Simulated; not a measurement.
Records of electronic-structure calculations.

## λ, α²F and ρ(T) of LaCuPt in the AlB2 type

Symmetry: P-6m2, No. 187, hexagonal system. The conventional cell has a = 4.342 Å, b = 4.342 Å, c = 3.825 Å, α = 90.00°, β = 90.00°, γ = 120.00°. Nearest to La lie 6 Cu at 3.15 Å and 6 Pt at 3.15 Å. Nearest to Cu lie 3 Pt at 2.51 Å and 6 La at 3.15 Å. Nearest to Pt lie 3 Cu at 2.51 Å and 6 La at 3.15 Å. Farther neighbours are not listed.

```
La Cu Pt
1.0
     4.34158    0.00000    0.00000
    -2.17079    3.75992    0.00000
     0.00000    0.00000    3.82530
La Cu Pt
1 1 1
Direct
  0.00000 0.00000 0.00000
  0.33333 0.66667 0.50000
  0.66667 0.33333 0.50000
```

```
method                                          : DFT PBEsol, scalar-relativistic, plane waves, PAW; PAW set soft_1
program                                         : unnamed code
settings of one run                             : cutoff 420 eV, 6×6×6 k-mesh, Methfessel-Paxton occupations, smearing width 0.2 eV, 18×18×16 scattering mesh, 3×3×2 q-mesh, PAW set soft 1
cost                                            : 7 runs, 25 min in all on 4 threads of AMD EPYC 7B13 (Zen 3), shared host (the runs of this entry)
notes                                           : The structure was built from a prototype and need not be the compound’s stable phase. The program’s warnings: phonon interpolation lacks quadrupole term. The resistivity is not converged: the component that moves most changes by 49 % between the two finest meshes at 300 K. No spin–orbit coupling, which matters for Pt. The structure is a hand-built model. In the run quoted no mode is imaginary at the wavevectors of the 3×3×2 mesh; wavevectors off that mesh are interpolated. Only scattering by harmonic phonons counts; impurities, grain boundaries and thermal expansion are left out. [rest of the remark cut]
run                                             : PBEsol, q 3×3×2, k 6×6×6, scattering 18×18×16 (scattering mesh 18×18×16)
coupling constant λ                             : 0.442
log mean phonon energy ħω_log                   : 7.54 meV
states at the Fermi level                       : 0.830 states/eV/spin/cell
resistivity at 300 K                            : 30.6, 30.6, 50.8 μΩ cm (xx, yy, zz)
Drude plasma energy                             : 4.19, 4.19, 3.21 eV (xx, yy, zz)
resistivity times mean free path                : 14.0, 14.0, 25.1 × 10⁻¹⁶ Ω m² (xx, yy, zz)
Hall coefficient at 300 K                       : -88, -88, -63 (field along x, y, z) × 10⁻¹¹ m³/C
change between its two finest scattering meshes : λ 8 %, resistivity at 300 K 49 %
time of that run                                : 12 min
```

On the last rung that gave a resistivity at the base settings (q 3×3×2, k 6×6×6, scattering 18×18×16), LaCuPt in the AlB2 type has λ = 0.44 and a phonon-limited resistivity of 37.3 μΩ cm at 300 K.

[Logs are printed without paths, hosts, clocks, repeated set-up lines and the standing remarks that a program may print on its own settings, such as how far it seeks lower states.]

[Hosts, paths, dates, database ids (printed as entryN), source tags and the programs' standing remarks are cut or masked in the printed files.]
